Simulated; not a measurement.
**Electron–phonon scattering in NbNiAg in the AlB2 type**

Wanted: the electron–phonon coupling λ, α²F(ω) and the phonon-limited resistivity of NbNiAg in the AlB2 type, on meshes from cheap to dear.

Calculated with an electronic-structure code; DFT PBE, scalar-relativistic, plane waves, PAW; PAW set soft_1.

This is a report of a sequence of runs, with most program output left out.

The structure was built from a prototype and need not be the compound's stable phase.

## Step 1: The starting structure

Symmetry: P-6m2, No. 187, hexagonal system. Conventional cell: a = 3.698 Å, b = 3.698 Å, c = 3.883 Å, α = 90.00°, β = 90.00°, γ = 120.00°. Nearest to Nb lie 6 Ni at 2.89 Å and 6 Ag at 2.89 Å. Ag has 3 Ni at 2.13 Å and 6 Nb at 2.89 Å nearest. Nearest to Ni lie 3 Ag at 2.13 Å and 6 Nb at 2.89 Å. Farther neighbours are not listed.

As a file:

```cif
data_structure
_symmetry_space_group_name_H-M 'P 1'
_symmetry_Int_Tables_number 1
_cell_length_a 3.6978
_cell_length_b 3.6978
_cell_length_c 3.8826
_cell_angle_alpha 90.000
_cell_angle_beta 90.000
_cell_angle_gamma 120.000
_cell_volume 45.98
loop_
_atom_site_label
_atom_site_type_symbol
_atom_site_fract_x
_atom_site_fract_y
_atom_site_fract_z
_atom_site_occupancy
Nb1 Nb 0.00000 0.00000 0.00000 1
Ag2 Ag 0.33333 0.66667 0.50000 1
Ni3 Ni 0.66667 0.33333 0.50000 1
```

## Step 2: Rough relaxation

The start is far from rest, so a relaxation with loose thresholds does the first part.

Input file input.yaml:

```yaml
crystal:
  lattice:
    - [3.69776, 0.0, 0.0]
    - [-1.84888, 3.20235, 0.0]
    - [0.0, 0.0, 3.88265]
  atoms:
    - { symbol: Nb, position: [0.0, 0.0, 0.0] }
    - { symbol: Ag, position: [0.33333333, 0.66666667, 0.5] }
    - { symbol: Ni, position: [0.66666667, 0.33333333, 0.5] }
kpoints:
  mp_grid: { grid: [6, 6, 6] }
hamiltonian:
  xc: pbe
  pseudopotentials: { kind: paw, paw: { folder: soft_1 } }
scf:
  occupations: { method: gaussian, width: 0.1 }
output:
  forces: true
  stress: true
  eigenvalues: true
relax:
  adjacent_minimum: "off"
  f_tol: 0.05
  max_steps: 80
  cell: { stress_tol: 0.5 }
```

Run with:

```console
dft run input.yaml --threads 4 --pin off --max-ram 12288MiB --backend cpu --events-out ev --progress --plain --runs-dir out
```

The job ended after 17 s (4 threads of Arm Neoverse V2, shared host; peak memory 0.58 GiB).

This run has no spin polarisation, although Ni can carry a moment.

Step by step:

| step | energy less that of the first step (eV) | largest force component (eV/Å) | pressure (GPa) | volume (Å³) |
| --- | --- | --- | --- | --- |
| 1 | 0.0000 | 0.0000 | 30.73 | 45.98 |
| 2 | -1.0499 | 0.0000 | 9.07 | 49.67 |
| 3 | -1.6583 | 0.0000 | 3.36 | 49.89 |
| 4 | -2.1459 | 0.0000 | 0.98 | 49.26 |
| 5 | -2.5537 | 0.0000 | 0.53 | 48.16 |
| 6 | -2.9372 | 0.0000 | 0.78 | 46.82 |
| 7 | -3.2504 | 0.0000 | 2.25 | 45.35 |
| 8 | -3.3844 | 0.0000 | 3.94 | 44.21 |
| 9 | -3.3881 | 0.0000 | -2.95 | 45.70 |
| 10 | -3.3946 | 0.0000 | -0.03 | 45.08 |
| 11* | -3.4967 | 0.0000 | 3.52 | 45.08 |
| 12 | -3.5173 | 0.0000 | 1.07 | 45.73 |
| 13 | -3.5190 | 0.0000 | 0.08 | 46.01 |
| 14* | -3.5194 | 0.0000 | 0.08 | 46.01 |

Relaxation steps marked * repeat the geometry before them on a plane-wave basis chosen anew for their cell, so energy and pressure can jump there.

Forces are held to the 12 operations that the run works with; a distortion that breaks them can't arise in this run.

| cell as run | before | after | change |
| --- | --- | --- | --- |
| a (Å) | 3.698 | 4.443 | +20.2 % |
| b (Å) | 3.698 | 4.443 | +20.2 % |
| c (Å) | 3.883 | 2.691 | -30.7 % |
| volume (Å³/atom) | 15.33 | 15.34 | +0.1 % |

The relaxed structure:

```xyz
3
Lattice="4.4433 0.0000 0.0000 -2.2216 3.8480 0.0000 0.0000 0.0000 2.6910" Properties=species:S:1:pos:R:3 pbc="T T T"
Nb    0.0000    0.0000    0.0000
Ag    0.0000    2.5653    1.3455
Ni    2.2216    1.2827    1.3455
```

Numbers from this step:

| Item | Value |
| --- | --- |
| pressure | 0.07635 GPa |
| volume per atom | 15.34 Å³/atom |
| metallic on mesh | yes |
| gap on the k-mesh | 0 eV |

The largest force is now zero by symmetry and the largest stress component 0.11 GPa.

## Step 3: Relaxing cell and atoms

Lattice constant and positions set the bands and the force constants, so the cell is relaxed first.

input.yaml, the sections that differ from step 2:

```yaml
crystal:
  lattice:
    - [4.4432510505, 0.0, 0.0]
    - [-2.2216255252, 3.8479682851, 0.0]
    - [0.0, 0.0, 2.6909814468]
  atoms:
    - { symbol: Nb, position: [0.0, 0.0, 0.0] }
    - { symbol: Ag, position: [0.3333333333, 0.6666666667, 0.5] }
    - { symbol: Ni, position: [0.6666666667, 0.3333333333, 0.5] }
kpoints:
  mp_grid: { grid: [9, 9, 12] }
relax:
  adjacent_minimum: "off"
  f_tol: 0.005
  max_steps: 80
  cell: { stress_tol: 0.05 }
# hamiltonian, scf, output: as in step 2
```

Wall time 15 s (4 threads); peak memory 0.64 GiB; 57 s of CPU time.

Relaxation path:

| step | energy less that of the first step (eV) | largest force component (eV/Å) | pressure (GPa) | volume (Å³) |
| --- | --- | --- | --- | --- |
| 1 | 0.0000 | 0.0000 | -0.48 | 46.01 |
| 2 | -0.0008 | 0.0000 | 0.28 | 45.79 |
| 3 | -0.0008 | 0.0000 | -0.10 | 45.89 |
| 4 | -0.0009 | 0.0000 | 0.00 | 45.87 |
| 5 | -0.0008 | 0.0000 | 0.00 | 45.87 |

The log counts 1 steps on a newly chosen plane-wave basis, not all of them marked here; energy and pressure can jump at such steps.

| conventional cell, symmetrised | before | after | change |
| --- | --- | --- | --- |
| a (Å) | 4.443 | 4.431 | -0.3 % |
| b (Å) | 4.443 | 4.431 | -0.3 % |
| c (Å) | 2.691 | 2.697 | +0.2 % |
| volume (Å³/atom) | 15.34 | 15.29 | -0.3 % |

The relaxed structure:

```xyz
3
Lattice="4.4311 0.0000 0.0000 -2.2155 3.8374 0.0000 0.0000 0.0000 2.6974" Properties=species:S:1:pos:R:3 pbc="T T T"
Nb    0.0000    0.0000    0.0000
Ag    0.0000    2.5583    1.3487
Ni    2.2155    1.2791    1.3487
```

This step gave:

```yaml
pressure: -3.33e-6 GPa
volume_per_atom: 15.29 Å³/atom
```

The largest force is now zero by symmetry and the largest stress component 6.7e-6 GPa.

## Step 4: Tight relaxation

No force is left; the cell is relaxed once more with another smearing and tight thresholds.

input.yaml, the sections that differ from step 3:

```yaml
crystal:
  lattice:
    - [4.4310831805, 0.0, 0.0]
    - [-2.2155415902, 3.8374306006, 0.0]
    - [0.0, 0.0, 2.697391391]
  atoms:
    - { symbol: Nb, position: [0.0, 0.0, 0.0] }
    - { symbol: Ag, position: [0.3333333333, 0.6666666667, 0.5] }
    - { symbol: Ni, position: [0.6666666667, 0.3333333333, 0.5] }
scf:
  occupations: { method: methfessel_paxton, width: 0.2 }
relax:
  adjacent_minimum: "off"
  f_tol: 0.001
  max_steps: 60
  cell: { stress_tol: 0.01 }
# kpoints, hamiltonian, output: as in step 3
```

Elapsed: 11 s, on 4 threads; peak memory 0.64 GiB; 43 s of CPU time.

Little changed from the start: no atom moved by 0.005 Å and no cell edge by 0.1 %.

Numbers from this step:

```yaml
pressure: -0.007891 GPa
```

The largest force is now zero by symmetry and the largest stress component 0.0083 GPa, small enough for phonons.

## Step 5: Lattice stability: q 2×2×2, k 4×4×6

Couplings are defined for a stable lattice alone, so phonons come first.

Input file input.yaml:

```yaml
crystal:
  lattice:
    - [4.4323303931, 0.0, 0.0]
    - [-2.2161651965, 3.8385107184, 0.0]
    - [0.0, 0.0, 2.6960420061]
  atoms:
    - { symbol: Nb, position: [0.0, 0.0, 0.0] }
    - { symbol: Ag, position: [0.3333333333, 0.6666666667, 0.5] }
    - { symbol: Ni, position: [0.6666666667, 0.3333333333, 0.5] }
kpoints:
  mp_grid: { grid: [4, 4, 6] }
hamiltonian:
  xc: pbe
  pseudopotentials: { kind: paw, paw: { folder: soft_1 } }
scf:
  occupations: { method: methfessel_paxton, width: 0.2 }
output:
  eigenvalues: true
phonons:
  method: dfpt
  qmesh: [2, 2, 2]
  temperatures: { t_max: 1000, t_step: 50 }
  qpath:
    path:
      - [[0.0, 0.0, 0.0], [0.5, 0.0, 0.0], [0.33333333, 0.33333333, 0.0], [0.0, 0.0, 0.0], [0.0, 0.0, 0.5], [0.5, 0.0, 0.5], [0.33333333, 0.33333333, 0.5], [0.0, 0.0, 0.5]]
      - [[0.5, 0.0, 0.5], [0.5, 0.0, 0.0]]
      - [[0.33333333, 0.33333333, 0.5], [0.33333333, 0.33333333, 0.0]]
    npoints: 10
```

It took 29 s on 4 threads; peak memory 0.71 GiB.

This step gave:

```
share of imaginary modes in the plain interpolation between solved wavevectors : 0.0427
highest frequency, solved or plainly interpolated                              : 243.4 cm⁻¹
```

Solved on the 2×2×2 mesh alone; all other wavevectors are interpolated. Phonon branches along the path, in cm⁻¹:

| point | branch 1 | branch 2 | branch 3 | branch 4 | branch 5 | branch 6 | branch 7 | branch 8 | branch 9 |
| --- | --- | --- | --- | --- | --- | --- | --- | --- | --- |
| Γ | -94 | 0 | 0 | 0 | 121 | 158 | 158 | 232 | 232 |
| halfway | -82 | 27 | 46 | 92 | 107 | 150 | 152 | 226 | 238 |
| M | -73 | 59 | 63 | 83 | 114 | 149 | 165 | 212 | 243 |
| halfway | -72 | 61 | 71 | 80 | 110 | 136 | 180 | 210 | 242 |
| K | -71 | 70 | 71 | 85 | 98 | 132 | 196 | 203 | 241 |
| halfway | -80 | 33 | 51 | 102 | 103 | 142 | 158 | 224 | 239 |
| Γ | -94 | 0 | 0 | 0 | 121 | 158 | 158 | 232 | 232 |
| halfway | 32 | 51 | 51 | 91 | 142 | 142 | 168 | 228 | 228 |
| A | 97 | 97 | 101 | 104 | 104 | 110 | 218 | 225 | 225 |
| halfway | 70 | 86 | 99 | 117 | 120 | 162 | 222 | 223 | 231 |
| L | 41 | 73 | 94 | 125 | 137 | 207 | 213 | 226 | 236 |
| halfway | 42 | 65 | 86 | 128 | 152 | 206 | 210 | 226 | 239 |
| H | 43 | 56 | 80 | 131 | 165 | 200 | 210 | 227 | 241 |
| halfway | 65 | 80 | 92 | 120 | 132 | 170 | 222 | 224 | 233 |
| A | 97 | 97 | 101 | 104 | 104 | 110 | 218 | 225 | 225 |
| jump to L | 41 | 73 | 94 | 125 | 137 | 207 | 213 | 226 | 236 |
| halfway | 49 | 61 | 92 | 130 | 130 | 167 | 180 | 212 | 239 |
| M | -73 | 59 | 63 | 83 | 114 | 149 | 165 | 212 | 243 |
| jump to H | 43 | 56 | 80 | 131 | 165 | 200 | 210 | 227 | 241 |
| halfway | 47 | 80 | 86 | 94 | 162 | 175 | 185 | 198 | 241 |
| K | -71 | 70 | 71 | 85 | 98 | 132 | 196 | 203 | 241 |

Among the solved wavevectors the lowest mode, translations apart, is -94.1 cm⁻¹, imaginary.

## Step 6: Lattice stability: q 3×3×3, k 6×6×9

An imaginary mode on so few k-points may come from the sampling, so the phonons are repeated with another q and k mesh.

Changes to input.yaml since step 5:

```diff
@@ -10,3 +10,3 @@
 kpoints:
-  mp_grid: { grid: [4, 4, 6] }
+  mp_grid: { grid: [6, 6, 9] }
 hamiltonian:
@@ -20,3 +20,3 @@
   method: dfpt
-  qmesh: [2, 2, 2]
+  qmesh: [3, 3, 3]
   temperatures: { t_max: 1000, t_step: 50 }
```

The job ended after 2.7 min (4 threads; peak memory 1.1 GiB; 10 min of CPU time).

Numbers from this step:

```yaml
zero_point_energy: 0.08484 eV/cell
share_of_imaginary_modes_in_the_plain_interpolation_between_solved_wavevectors: 0
highest_frequency_solved_or_plainly_interpolated: 248.4 cm⁻¹
debye_temperature_second_moment: 302 K
```

Solved on the 3×3×3 mesh alone; all other wavevectors are interpolated. The phonon branches at the labelled points (cm⁻¹):

| point | branch 1 | branch 2 | branch 3 | branch 4 | branch 5 | branch 6 | branch 7 | branch 8 | branch 9 |
| --- | --- | --- | --- | --- | --- | --- | --- | --- | --- |
| Γ | 0 | 0 | 0 | 53 | 138 | 186 | 186 | 237 | 237 |
| halfway | 41 | 43 | 59 | 100 | 130 | 171 | 172 | 230 | 242 |
| M | 45 | 65 | 77 | 120 | 137 | 154 | 168 | 219 | 247 |
| halfway | 47 | 74 | 80 | 117 | 125 | 146 | 186 | 216 | 248 |
| K | 48 | 84 | 98 | 98 | 114 | 145 | 201 | 210 | 248 |
| halfway | 45 | 49 | 62 | 110 | 128 | 163 | 175 | 228 | 243 |
| Γ | 0 | 0 | 0 | 53 | 138 | 186 | 186 | 237 | 237 |
| halfway | 63 | 63 | 113 | 142 | 172 | 172 | 176 | 233 | 233 |
| A | 104 | 104 | 149 | 149 | 157 | 175 | 225 | 229 | 229 |
| halfway | 101 | 119 | 126 | 142 | 158 | 167 | 225 | 230 | 233 |
| L | 98 | 103 | 123 | 132 | 157 | 178 | 218 | 233 | 238 |
| halfway | 88 | 104 | 126 | 143 | 158 | 176 | 211 | 233 | 242 |
| H | 83 | 106 | 117 | 158 | 164 | 170 | 205 | 233 | 245 |
| halfway | 95 | 121 | 128 | 138 | 158 | 166 | 222 | 231 | 236 |
| A | 104 | 104 | 149 | 149 | 157 | 175 | 225 | 229 | 229 |
| jump to L | 98 | 103 | 123 | 132 | 157 | 178 | 218 | 233 | 238 |
| halfway | 77 | 103 | 120 | 124 | 150 | 166 | 187 | 218 | 241 |
| M | 45 | 65 | 77 | 120 | 137 | 154 | 168 | 219 | 247 |
| jump to H | 83 | 106 | 117 | 158 | 164 | 170 | 205 | 233 | 245 |
| halfway | 86 | 102 | 113 | 120 | 145 | 185 | 192 | 202 | 246 |
| K | 48 | 84 | 98 | 98 | 114 | 145 | 201 | 210 | 248 |

Lowest modes at the softest wavevector of the mesh. The modes at q = (0.000, -0.333, 0.000) (shares of kinetic energy by element, %):

| mode | frequency (cm⁻¹) | Nb % | Ag % | Ni % |
| --- | --- | --- | --- | --- |
| 1 | 44.8 | 9 | 5 | 86 |
| 2 | 54.4 | 34 | 46 | 20 |
| 3 | 66.4 | 19 | 69 | 12 |
| 4 | 122.1 | 54 | 37 | 9 |
| 5 | 125.5 | 72 | 25 | 3 |
| 6 | 163.0 | 58 | 10 | 32 |

Displacements in mode 1 (44.8 cm⁻¹), the largest set to 1, in the home cell (x, y, z of the real part, then of the imaginary part):
```
Nb1  0.00  0.00  0.26  0.00  0.00  0.03
Ag2  0.00  0.00 -0.02  0.00  0.00 -0.18
Ni3  0.00  0.00  1.00  0.00  0.00 -0.01
```

Displacements in mode 5 (125.5 cm⁻¹), the largest set to 1, in the home cell (x, y, z of the real part, then of the imaginary part):
```
Nb1  0.00  0.00  1.00  0.00  0.00  0.01
Ag2  0.00  0.00  0.01  0.00  0.00  0.55
Ni3  0.00  0.00 -0.23  0.00  0.00  0.06
```

Among the solved wavevectors the lowest mode, translations apart, is 44.8 cm⁻¹, so these are real on this k mesh.

## Step 7: Electron–phonon run: q 3×3×3, k 6×6×9, scattering 8×8×12

Phonons, couplings and the Boltzmann equation in one run.

Changes to input.yaml since step 6:

```diff
@@ -28 +28,5 @@
     npoints: 10
+  electrical_resistivity:
+    mesh: [8, 8, 12]
+    temperatures: [20.0, 50.0, 77.0, 100.0, 150.0, 200.0, 300.0, 400.0, 600.0, 800.0]
+  superconductivity: { mesh: [8, 8, 12] }
```

Run time: 11 min. Hardware: 4 threads; peak memory 6.6 GiB.

This step gave:

* resistivity at 300 K: 40.18 μΩ cm, mean of the axes
* coupling constant λ: 0.8832
* density of states at the Fermi level: 1.477 states/eV a spin and cell
* log mean phonon energy ħω_log: 10.42 meV
* transport coupling constant λ_tr: 0.8149, 0.8149, 1.155 (xx, yy, zz)
* Drude plasma energy: 5.054, 5.054, 5.012 eV (xx, yy, zz)
* resistivity times mean free path: 8.077, 8.077, 8.739 × 10⁻¹⁶ Ω m² (xx, yy, zz)
* second-moment phonon energy ħω₂: 13.15 meV

Resistivity, by row:

| T (K) | ρ_xx (μΩ cm) | ρ_yy | ρ_zz | ρ by Ziman's lowest order, mean | ρ by relaxation times, mean | within 2 % of the coarser mesh |
| --- | --- | --- | --- | --- | --- | --- |
| 20 | 0.1768 | 0.1768 | 0.1479 | 0.3215 | 0.1919 | no |
| 50 | 3.032 | 3.032 | 3.63 | 3.952 | 3.244 | no |
| 77 | 6.874 | 6.874 | 8.813 | 8.426 | 7.402 | no |
| 100 | 10.22 | 10.22 | 13.28 | 12.28 | 11.01 | no |
| 150 | 17.28 | 17.28 | 22.38 | 20.41 | 18.56 | no |
| 200 | 24.1 | 24.1 | 30.77 | 28.23 | 25.76 | no |
| 300 | 37.32 | 37.32 | 45.9 | 43.21 | 39.43 | no |
| 400 | 50.15 | 50.15 | 59.05 | 57.46 | 52.32 | no |
| 600 | 75.23 | 75.23 | 80.5 | 84.33 | 76.4 | no |
| 800 | 100.3 | 100.3 | 97.12 | 110 | 99.1 | no |

The run reports squared frequencies that differ by up to 85 % between the solve mesh and the fine mesh. Some states were left unconverged by the eigensolver. By its own test the run is not converged in the mesh. λ = 0.883 and 40.2 μΩ cm at 300 K. The run's own test puts 50 % between its two finest meshes on the component of the resistivity at 300 K that moves most, so it is not converged. By the run's own test λ moves by 71 % between its two finest scattering meshes.

(Part 1 of 2 ends here.)

[Logs are printed without paths, hosts, clocks, repeated set-up lines and the standing remarks that a program may print on its own settings, such as how far it seeks lower states.]

[Hosts, paths, dates, database ids (printed as entryN), source tags and the programs' standing remarks are cut or masked in the printed files.]
